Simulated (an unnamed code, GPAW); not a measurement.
# 1T-VSeTe monolayer: simulated STM images

What would a tunnelling microscope show on 1T-VSeTe monolayer?

Program: GPAW 26.7.0 and the unnamed code. Level of theory: unnamed-code plane waves; layer without images along its normal, relaxation of atoms and in-plane cell; PAW set soft_1, in the first sound run; inputs show where later runs differ. Results are calculated unless marked as measured.

### Step 1. Starting point

The cell holds 3 atoms: 1 Te, 1 V and 1 Se. Its edges and angles: a = 3.465 Å, b = 3.465 Å, c = 21.582 Å, α = 90.0°, β = 90.0°, γ = 120.0°. Vacuum lies along c.

### Step 2. Relaxation

The atoms are relaxed first, since the surface dipole, and with it the work function, follows the positions of the outer layers.

The input, input.yaml:

```yaml
crystal:
  lattice:
    - [3.465, 0.0, 0.0]
    - [-1.7325, 3.0007780241, 0.0]
    - [0.0, 0.0, 21.5820456046]
  atoms:
    - { symbol: Te, position: [0.6666666667, 0.3333333333, 0.4170132973] }
    - { symbol: V, position: [0.0, 0.0, 0.506256284], spin: 1.0 }
    - { symbol: Se, position: [0.3333333333, 0.6666666667, 0.5829867027] }
  periodic: [true, true, false]
magnetization:
  spin_polarized: true
kpoints:
  mp_grid: { grid: [9, 9, 1] }
hamiltonian:
  xc: pbe
  pseudopotentials: { kind: paw, paw: { folder: soft_1 } }
scf:
  occupations: { method: fermi_dirac, width: 0.05 }
relax:
  f_tol: 0.01
  max_steps: 90
  cell: {}
```

Command:

```sh
dft run input.yaml --threads 4 --pin off --max-ram 8192MiB --backend cpu --events-out ev --progress --plain --runs-dir out
```

Numbers of over 12 decimals in the logs are rounded to 6 here.

Log:

```text
Warning: crystal.periodic: the lattice vector that does not repeat stood 0.000° off the slab's normal, 21.582 Å along it as the deck builds it. The run solves the slab on a vector along the normal, 30.964 Å long, with every atom where it was (on the deck's vector they left 18.00 Å outside them, and the widest stretch free of ions among them is 1.93 Å). A fractional position that the run reports is one of the run's ce [...]
crystal.periodic: the lattice vector that does not repeat stood 0.000° off the slab's normal, 21.582 Å along it as the deck builds it. The run solves the slab on a vector along the normal, 30.964 Å long, with every atom where it was (on the deck's vector they left 18.00 Å outside them, and the widest stretch free of ions among them is 1.93 Å). A fractional position that the run reports is one of the run's cell, which [...]
Engine: dft, x86_64-unknown-linux-gnu
Pseudopotentials: kind: paw
Pseudopotential: Te, paw, valence charge 16, recommended cutoff 420 eV (normal), soft_1/Te.paw
Pseudopotential: V, paw, valence charge 13, recommended cutoff 420 eV (normal), soft_1/V.paw
Pseudopotential: Se, paw, valence charge 16, recommended cutoff 420 eV (normal), soft_1/Se.paw
Functional definition: PBE
  parameter kappa = 0.804
  parameter beta = 0.066725
  exchange = pbe_x(kappa = kappa, mu = beta*pi^2/3)
  correlation = pbe_c(beta = beta)
Crystal: 3 atoms, lattice volume = 321.955 Å³
Basis set: ecut = 420 eV, 6253 PW (Γ), exchange–correlation on 48×48×432 points (8 copies of the dense FFT grid, shifted against one another)
Bands: 28, of which v1, the nominal top of the filled ones, is band 23 counted from 1 (22 counted from 0)
Symmetry: 6 space group operations
Space group: P3m1 (ITA 156), of the structure as read, at distance tolerance 6.9e-5 Å
Magnetic group: BNS 156.49 (UNI 1279), of the structure as read, at distance tolerance 6.9e-5 Å
k-points: 12 of 81 (time reversal used)
Non-local potential: Te, projectors of the file, l = 0: 2, l = 1: 2, l = 2: 2, l = 3: 1
Non-local potential: V, projectors of the file, l = 0: 3, l = 1: 2, l = 2: 3, l = 3: 1
Non-local potential: Se, projectors of the file, l = 0: 2, l = 1: 2, l = 2: 3, l = 3: 1
PAW form: soft (Blöchl's): semilocal exchange-correlation on the pseudo side does not see the compensation charge
PAW one-centre angular grid: Te, 590 points (default); XC on 64 Gauss nodes
PAW one-centre angular grid: V, 590 points (default); XC on 64 Gauss nodes
PAW one-centre angular grid: Se, 590 points (default); XC on 64 Gauss nodes
Initial density: superposition of atomic densities (neutral atoms: chi_scale 0, normalization atom)
Starting moments: Σ|m| = 1 μB on 1 of 3 sites
Initial wavefunctions: pseudopotential atomic-orbital guess
Functional: x = pbe(κ = 0.804, μ = 0.219515), c = pbe(β = 0.066725)
SCF iter   1: F=—  HF=-15363.260552 eV  |F-HF|=—  |Δ(HF+E_count)|=         —  Δρ=8.40e-3 (↑8.40e-3 ↓7.36e-3)  dr2=2.42e0  dr2_m=1.91e-2  M=0.816 μB ∫|m|=1.036 μB  β_m=0.30  ethr=3.10e-3  ⟨swp⟩=14.7  Hψ=4596  notcnv=0
Mixer restart at iter 1: flushing history
preconditioner: auto → LDOS  [metal: Δε(μ)=0.039 eV  Ē_g=7.189 eV  σ=0.050 eV  W_gap=0.19  n_scr=18 (ndim 8)  ℏωp=8.5 eV  f_vac=0.751  D(μ)=1.49/eV (n_scr^D=8)]
spin=Collinear: LDOS preconditioning applied to the charge; magnetization (m = ρ↑ − ρ↓) channel mixes plain (no charge-response kernel on spin).
SCF iter   2: F=—  HF=-15362.868384 eV  |F-HF|=—  |Δ(HF+E_count)|=   3.92e-1  Δρ=4.57e-3 (↑4.48e-3 ↓4.57e-3)  dr2=3.94e-1  dr2_m=8.95e-3  M=0.838 μB ∫|m|=1.069 μB  β_m=0.40  ethr=3.10e-3  ⟨swp⟩=3.7  Hψ=1310  notcnv=0
SCF iter   3: F=—  HF=-15362.834852 eV  |F-HF|=—  |Δ(HF+E_count)|=   3.35e-2  Δρ=2.23e-3 (↑1.79e-3 ↓2.23e-3)  dr2=2.78e-2  dr2_m=2.98e-3  M=0.861 μB ∫|m|=1.110 μB  β_m=0.58  ethr=8.75e-4  ⟨swp⟩=4.0  Hψ=1228  notcnv=0
SCF iter   4: F=—  HF=-15362.868811 eV  |F-HF|=—  |Δ(HF+E_count)|=         —  Δρ=1.70e-3 (↑1.70e-3 ↓1.35e-3)  dr2=1.32e-2  dr2_m=6.14e-3  M=0.911 μB ∫|m|=1.240 μB  β_m=0.58  ethr=6.19e-5  ⟨swp⟩=4.0  Hψ=1694  notcnv=0
SCF iter   5: F=—  HF=-15362.870636 eV  |F-HF|=—  |Δ(HF+E_count)|=   1.83e-3  Δρ=9.59e-4 (↑9.59e-4 ↓8.99e-4)  dr2=5.32e-3  dr2_m=2.40e-3  M=0.922 μB ∫|m|=1.279 μB  β_m=0.76  ethr=2.94e-5  ⟨swp⟩=3.1  Hψ=1204  notcnv=0
SCF iter   6: F=—  HF=-15362.871504 eV  |F-HF|=—  |Δ(HF+E_count)|=         —  Δρ=6.70e-4 (↑6.70e-4 ↓5.00e-4)  dr2=9.58e-3  dr2_m=8.19e-4  M=0.930 μB ∫|m|=1.312 μB  β_m=0.76  ethr=1.18e-5  ⟨swp⟩=2.9  Hψ=1183  notcnv=0
SCF iter   7: F=—  HF=-15362.870625 eV  |F-HF|=—  |Δ(HF+E_count)|=         —  Δρ=2.80e-4 (↑2.80e-4 ↓8.05e-5)  dr2=1.16e-3  dr2_m=6.78e-5  M=0.935 μB ∫|m|=1.335 μB  β_m=0.76  ethr=1.18e-5  ⟨swp⟩=2.4  Hψ=962  notcnv=0
SCF iter   8: F=—  HF=-15362.870558 eV  |F-HF|=—  |Δ(HF+E_count)|=   6.77e-5  Δρ=8.14e-5 (↑8.14e-5 ↓6.02e-5)  dr2=4.69e-4  dr2_m=1.22e-6  M=0.936 μB ∫|m|=1.338 μB  β_m=0.57  ethr=2.58e-6  ⟨swp⟩=2.8  Hψ=1051  notcnv=0
SCF iter   9: F=—  HF=-15362.870542 eV  |F-HF|=—  |Δ(HF+E_count)|=   1.56e-5  Δρ=3.74e-5 (↑3.74e-5 ↓2.63e-5)  dr2=6.96e-5  dr2_m=9.60e-7  M=0.937 μB ∫|m|=1.340 μB  β_m=0.78  ethr=1.04e-6  ⟨swp⟩=2.1  Hψ=839  notcnv=0
SCF iter  10: F=—  HF=-15362.870545 eV  |F-HF|=—  |Δ(HF+E_count)|=   2.49e-6  Δρ=1.35e-5 (↑1.35e-5 ↓9.05e-6)  dr2=1.87e-5  dr2_m=7.16e-8  M=0.937 μB ∫|m|=1.341 μB  β_m=0.67  ethr=1.55e-7  ⟨swp⟩=3.0  Hψ=979  notcnv=0
SCF iter  11: F=—  HF=-15362.870544 eV  |F-HF|=—  |Δ(HF+E_count)|=   2.84e-7  Δρ=6.29e-6 (↑6.29e-6 ↓4.60e-6)  dr2=6.04e-6  dr2_m=1.42e-8  M=0.937 μB ∫|m|=1.341 μB  β_m=0.83  ethr=4.16e-8  ⟨swp⟩=2.0  Hψ=873  notcnv=0
SCF iter  12: F=—  HF=-15362.870544 eV  |F-HF|=—  |Δ(HF+E_count)|=   1.83e-7  Δρ=4.48e-6 (↑4.48e-6 ↓2.19e-6)  dr2=7.25e-7  dr2_m=1.50e-8  M=0.937 μB ∫|m|=1.341 μB  β_m=0.86  ethr=1.34e-8  ⟨swp⟩=2.0  Hψ=843  notcnv=0
SCF iter  13: F=—  HF=-15362.870544 eV  |F-HF|=—  |Δ(HF+E_count)|=   2.53e-8  Δρ=8.45e-7 (↑8.45e-7 ↓5.28e-7)  dr2=8.29e-9  dr2_m=6.71e-10  M=0.937 μB ∫|m|=1.341 μB  β_m=0.76  ethr=1.61e-9  ⟨swp⟩=2.9  Hψ=991  notcnv=0
SCF iter  14: F=-15362.870544 eV  HF=-15362.870544 eV  |F-HF|=8.86e-10  |Δ(HF+E_count)|=   2.52e-9  Δρ=3.45e-7 (↑3.45e-7 ↓2.64e-7)  dr2=2.08e-9  dr2_m=3.48e-11  M=0.937 μB ∫|m|=1.341 μB  ethr=1.84e-11  ⟨swp⟩=2.9  Hψ=2595  notcnv=0
SCF 1 converged in 14 iterations: F = -15362.870544 eV  dr2 = 2.08e-9
  greatest PAW one-centre occupation: 1.000 electrons in one spin orbital (limit 2), on the Se atom at site 2 (counted from 0), in its partial waves of l = 2
[...]
SCF iter   3: F=—  HF=-15363.061989 eV  |F-HF|=—  |Δ(HF+E_count)|=         —  Δρ=3.10e-4 (↑2.69e-4 ↓3.10e-4)  dr2=1.10e-3  dr2_m=2.14e-4  M=0.880 μB ∫|m|=1.180 μB  β_m=0.65  ethr=1.77e-6  ⟨swp⟩=4.0  Hψ=1600  notcnv=0
SCF iter   4: F=—  HF=-15363.061894 eV  |F-HF|=—  |Δ(HF+E_count)|=   9.54e-5  Δρ=6.60e-5 (↑6.17e-5 ↓6.60e-5)  dr2=7.59e-5  dr2_m=7.34e-6  M=0.885 μB ∫|m|=1.190 μB  β_m=0.72  ethr=1.77e-6  ⟨swp⟩=2.6  Hψ=896  notcnv=0
SCF iter   5: F=—  HF=-15363.061900 eV  |F-HF|=—  |Δ(HF+E_count)|=   5.98e-6  Δρ=4.06e-5 (↑4.06e-5 ↓2.77e-5)  dr2=1.86e-5  dr2_m=2.50e-6  M=0.887 μB ∫|m|=1.194 μB  β_m=0.67  ethr=1.69e-7  ⟨swp⟩=3.4  Hψ=1128  notcnv=0
SCF iter   6: F=—  HF=-15363.061903 eV  |F-HF|=—  |Δ(HF+E_count)|=   2.81e-6  Δρ=1.44e-5 (↑1.44e-5 ↓1.28e-5)  dr2=6.95e-7  dr2_m=4.13e-7  M=0.887 μB ∫|m|=1.195 μB  β_m=0.74  ethr=4.14e-8  ⟨swp⟩=3.7  Hψ=1332  notcnv=0
SCF iter   7: F=—  HF=-15363.061904 eV  |F-HF|=—  |Δ(HF+E_count)|=   1.35e-6  Δρ=8.58e-6 (↑8.58e-6 ↓7.73e-6)  dr2=3.90e-7  dr2_m=1.67e-7  M=0.887 μB ∫|m|=1.196 μB  β_m=0.75  ethr=1.54e-9  ⟨swp⟩=3.7  Hψ=1553  notcnv=0
SCF iter   8: F=-15363.061904 eV  HF=-15363.061905 eV  |F-HF|=1.25e-7  |Δ(HF+E_count)|=   3.13e-7  Δρ=1.75e-6 (↑1.75e-6 ↓1.66e-6)  dr2=1.89e-7  dr2_m=4.30e-10  M=0.888 μB ∫|m|=1.196 μB  ethr=6.67e-10  ⟨swp⟩=4.2  Hψ=3022  notcnv=0
SCF 3 converged in 8 iterations: F = -15363.061904 eV  dr2 = 1.89e-7
relax step   3: F+E_penalty+E_count = -15363.06190443 eV  Δ(F+E_penalty+E_count) = -1.860e-2 eV  max|allowed force component| = 9.073e-2 eV/Å  Δτ_max = 0.0420 Å  P = +0.030 N/m  Ω = 325.020 Å³  energy of the carried Pulay correction = -1.764e-4 eV  fix = [c, alpha, beta]  reactions: c +0.000 N/m  (8 SCF iters, dr2 threshold 3.00e-7 eV, accepted)
[...]
relax step   4: F+E_penalty+E_count = -15363.06246915 eV  Δ(F+E_penalty+E_count) = -5.647e-4 eV  max|allowed force component| = 3.113e-2 eV/Å  Δτ_max = 0.0068 Å  P = +0.069 N/m  Ω = 325.675 Å³  energy of the carried Pulay correction = -2.139e-4 eV  fix = [c, alpha, beta]  reactions: c +0.000 N/m  (6 SCF iters, dr2 threshold 3.00e-7 eV, accepted)
[...]
relax step   5: F+E_penalty+E_count = -15363.06254830 eV  Δ(F+E_penalty+E_count) = -7.916e-5 eV  max|allowed force component| = 2.846e-3 eV/Å  Δτ_max = 0.0033 Å  P = +0.027 N/m  Ω = 326.415 Å³  energy of the carried Pulay correction = -2.561e-4 eV  fix = [c, alpha, beta]  reactions: c +0.000 N/m  (6 SCF iters, dr2 threshold 6.05e-8 eV, accepted)
Initial wavefunctions: pseudopotential atomic-orbital guess (no wavefunctions were taken with the density)
iter 1 solved again at ethr=5.83e-7 eV; its pass at ethr=3.10e-3 eV (dr2=2.62e-4 eV) is discarded
SCF iter   1: F=—  HF=-15363.055830 eV  |F-HF|=—  |Δ(HF+E_count)|=         —  Δρ=9.62e-5 (↑9.62e-5 ↓8.82e-5)  dr2=2.90e-6  dr2_m=1.19e-7  M=0.902 μB ∫|m|=1.218 μB  β_m=0.65  ethr=5.83e-7  ⟨swp⟩=6.7  Hψ=7095  notcnv=0
preconditioner: auto → LDOS  [metal: Δε(μ)=0.074 eV  Ē_g=7.070 eV  σ=0.050 eV  W_gap=0.35  n_scr=14 (ndim 8)  ℏωp=8.5 eV  f_vac=0.765  D(μ)=1.27/eV (n_scr^D=8)]
spin=Collinear: LDOS preconditioning applied to the charge; magnetization (m = ρ↑ − ρ↓) channel mixes plain (no charge-response kernel on spin).
SCF iter   2: F=—  HF=-15363.061307 eV  |F-HF|=—  |Δ(HF+E_count)|=   5.48e-3  Δρ=3.37e-5 (↑3.37e-5 ↓3.09e-5)  dr2=7.73e-7  dr2_m=1.47e-8  M=0.902 μB ∫|m|=1.218 μB  β_m=0.57  ethr=6.44e-9  ⟨swp⟩=4.2  Hψ=1775  notcnv=0
SCF iter   3: F=—  HF=-15363.062391 eV  |F-HF|=—  |Δ(HF+E_count)|=   1.08e-3  Δρ=1.47e-5 (↑1.47e-5 ↓1.35e-5)  dr2=1.52e-7  dr2_m=3.43e-9  M=0.902 μB ∫|m|=1.218 μB  β_m=0.66  ethr=1.72e-9  ⟨swp⟩=3.8  Hψ=1206  notcnv=0
SCF iter   4: F=—  HF=-15363.062831 eV  |F-HF|=—  |Δ(HF+E_count)|=   4.41e-4  Δρ=1.94e-6 (↑1.94e-6 ↓1.77e-6)  dr2=9.77e-9  dr2_m=1.52e-10  M=0.902 μB ∫|m|=1.218 μB  β_m=0.64  ethr=3.38e-10  ⟨swp⟩=3.9  Hψ=1218  notcnv=0
SCF iter   5: F=—  HF=-15363.062856 eV  |F-HF|=—  |Δ(HF+E_count)|=   2.42e-5  Δρ=3.10e-7 (↑3.10e-7 ↓2.36e-7)  dr2=9.78e-10  dr2_m=1.02e-10  M=0.902 μB ∫|m|=1.218 μB  β_m=0.70  ethr=2.17e-11  ⟨swp⟩=4.2  Hψ=1442  notcnv=0
SCF iter   6: F=—  HF=-15363.062871 eV  |F-HF|=—  |Δ(HF+E_count)|=   1.55e-5  Δρ=1.63e-7 (↑1.63e-7 ↓1.31e-7)  dr2=2.64e-10  dr2_m=2.50e-11  M=0.902 μB ∫|m|=1.218 μB  β_m=0.78  ethr=2.17e-12  ⟨swp⟩=5.1  Hψ=1692  notcnv=0
SCF iter   7: F=—  HF=-15363.062871 eV  |F-HF|=—  |Δ(HF+E_count)|=   1.12e-8  Δρ=7.01e-8 (↑7.01e-8 ↓5.25e-8)  dr2=9.67e-12  dr2_m=8.75e-12  M=0.902 μB ∫|m|=1.218 μB  β_m=0.89  ethr=1.00e-12  ⟨swp⟩=3.1  Hψ=1008  notcnv=0
SCF iter   8: F=-15363.062871 eV  HF=-15363.062871 eV  |F-HF|=1.09e-9  |Δ(HF+E_count)|=  5.46e-10  Δρ=3.25e-8 (↑2.66e-8 ↓3.25e-8)  dr2=1.39e-11  dr2_m=8.44e-14  M=0.902 μB ∫|m|=1.218 μB  ethr=1.00e-12  ⟨swp⟩=7.9  Hψ=3764  notcnv=0
SCF 6 converged in 8 iterations: F = -15363.062871 eV  dr2 = 1.39e-11
relax step   6: F+E_penalty+E_count = -15363.06287107 eV  Δ(F+E_penalty+E_count) = -3.228e-4 eV  max|allowed force component| = 2.665e-3 eV/Å  Δτ_max = 0.0000 Å  P = +0.035 N/m  Ω = 326.415 Å³  fix = [c, alpha, beta]  reactions: c +0.000 N/m  stress off target by 3.48e-2 N/m on what of the cell is left free  SCF on the basis re-selected at this cell (its energy is not comparable with the rows above)  (8 SCF iters)
basis re-selected at this cell: Δ(F+E_penalty+E_count) = -3.228e-4 eV, ΔP = +0.008 N/m vs the last step (what re-selecting the basis moved, of the pressure what is left beyond the Pulay correction that the steps carried, after the strain that the cell walked since its last selection, with what the two solves' SCF thresholds leave and, on support functions, any second-order correction that the steps lacked; it is no m [...]
SCF converged after 8 iterations
Magnetization: 0.9017 μB (22.9508 up, 22.0492 down)
Absolute magnetization: 1.2191 μB (∫|ρ↑−ρ↓|, with the PAW one-centre terms)
Spin contamination: 0.0478 ħ² per cell (⟨S²⟩ above its minimum at these occupations)
Per-site moments (μB) at R_I (Å): [(-0.066733, 1.123528), (0.874048, 1.025485), (-0.029879, 1.025485)]
Free energy (F): -15363.062871 eV
Harris-Foulkes:  -15363.062871 eV  (|F-HF|=1.09e-9)
Internal energy: -15363.052252 eV  (E = F + TS)
E sigma→0 (E₀):  -15363.057562 eV
Entropy (-TS):   -0.010619 eV (-3.540 meV/atom)
Fermi energy:    -4.748854 eV
--- Per-component energies (eV) ---
  E_band       = -1502.106905
  E_kinetic    = 578.066528
  E_local      = -110381.519861  (includes V_loc(G=0)·N_el)
  E_nonlocal   = -206.419013
  E_hartree    = 54821.262151
  E_xc         = -322.226689
  E_vxc        = -337.279263  (∫ρ·V_xc dr)
  E_paw        = -7927.464887  (= ΣΔE_a)
  E_vpaw       = -797.480287  (= ΣTr[D̂ρ^β])
  E_aug_tail   = 0.000739  (compensation charges beyond the density's cutoff)
  E_ewald      = 48075.248781
  E_smearing   = -0.010619  (= −TS)
  E_closure    = -0.000000  (closes the sum)
  Σ components = -15363.062871   (vs F -15363.062871, Δ=0.00e0)
--- Forces (eV/Å), atoms counted from 1 ---
  atom   1  Te     0.00000000     0.00000000    -0.00266492
  atom   2  V      0.00000000     0.00000000     0.00073516
  atom   3  Se     0.00000000    -0.00000000     0.00192960
  max |Σ_I F_I| component: 1.59e-7 eV/Å
--- 2D stress c σ (N/m, compression-positive) ---
        0.034785      -0.000000       0.000000
       -0.000000       0.034785       0.000000
        0.000000       0.000000       0.000000
  P = ½ c Tr σ = 0.0348 N/m
--- Relaxed structure (5 steps of the walk, 5 accepted, 1 SCFs on fresh bases) ---
  F+E_penalty+E_count = -15363.06287107 eV   max|allowed force component| = 2.665e-3 eV/Å   (the final SCF, on the basis selected at the relaxed cell)
  cell:  # Å, volume = 326.4147 Å³
    - [3.488915, 0, 0]
    - [-1.744458, 3.021489, 0]
    - [0, 0, 30.964091]
  atoms:
    - { symbol: Te, position: [0.666667, 0.333333, 0.294798] }
    - { symbol: V, position: [0, 0, 0.354006] }
    - { symbol: Se, position: [0.333333, 0.666667, 0.401060] }
```

Run time: 57 s. Hardware: 4 threads of AMD EPYC 7R43, shared host; peak memory 0.76 GiB.

Step by step:

```csv
step,energy less that of the first step (eV),largest force component (eV/Å),volume (Å³)
1,0.0000,1.5744,321.96
2,-0.1728,0.4520,322.79
3,-0.1914,0.0907,325.02
4,-0.1919,0.0311,325.68
5,-0.1920,0.0028,326.41
6*,-0.1923,0.0027,326.41
```

Relaxation steps marked * repeat the geometry before them on a plane-wave basis chosen anew for their cell, so energy and pressure can jump there.

The run keeps the 6 symmetry operations that it works with, so distortions that break them were not tested.

```
cell as run  before  after  change
      a (Å)   3.465  3.489  +0.7 %
      b (Å)   3.465  3.489  +0.7 %
```

The atoms that moved most (Å, along periodic axes as changes of fractional coordinates times the final cell, across vacuum about the mean position):

```
atom     dx     dy      dz  length
 Se3  0.000  0.000  -0.164   0.164
 Te1  0.000  0.000   0.128   0.128
  V2  0.000  0.000   0.035   0.035
```

The relaxed structure:

```xyz
3
Lattice="3.4889 0.0000 0.0000 -1.7445 3.0215 0.0000 0.0000 0.0000 30.9641" Properties=species:S:1:pos:R:3
Te    1.7445    1.0072    9.1282
V     0.0000    0.0000   10.9615
Se    0.0000    2.0143   12.4185
```

Numbers from this step:

```yaml
free_energy: -15363.0629 eV
smearing_term_ts: 0.01062 eV
magnetization: 0.9017 μB
absolute_magnetization: 1.219 μB
site_moments: -0.06673, 0.8740, -0.02988 μB
symmetry_operations: 6
```

Site moment by atom:

```
atom  site moment (μB)
 Te1            -0.067
  V2             0.874
 Se3            -0.030
```

The relaxation lowered the energy of the cell by 0.192 eV.

(Part 1 of 2 ends here.)

[Logs are printed without paths, hosts, clocks, repeated set-up lines and the standing remarks that a program may print on its own settings, such as how far it seeks lower states.]

[Hosts, paths, dates, database ids (printed as entryN), source tags and the programs' standing remarks are cut or masked in the printed files.]
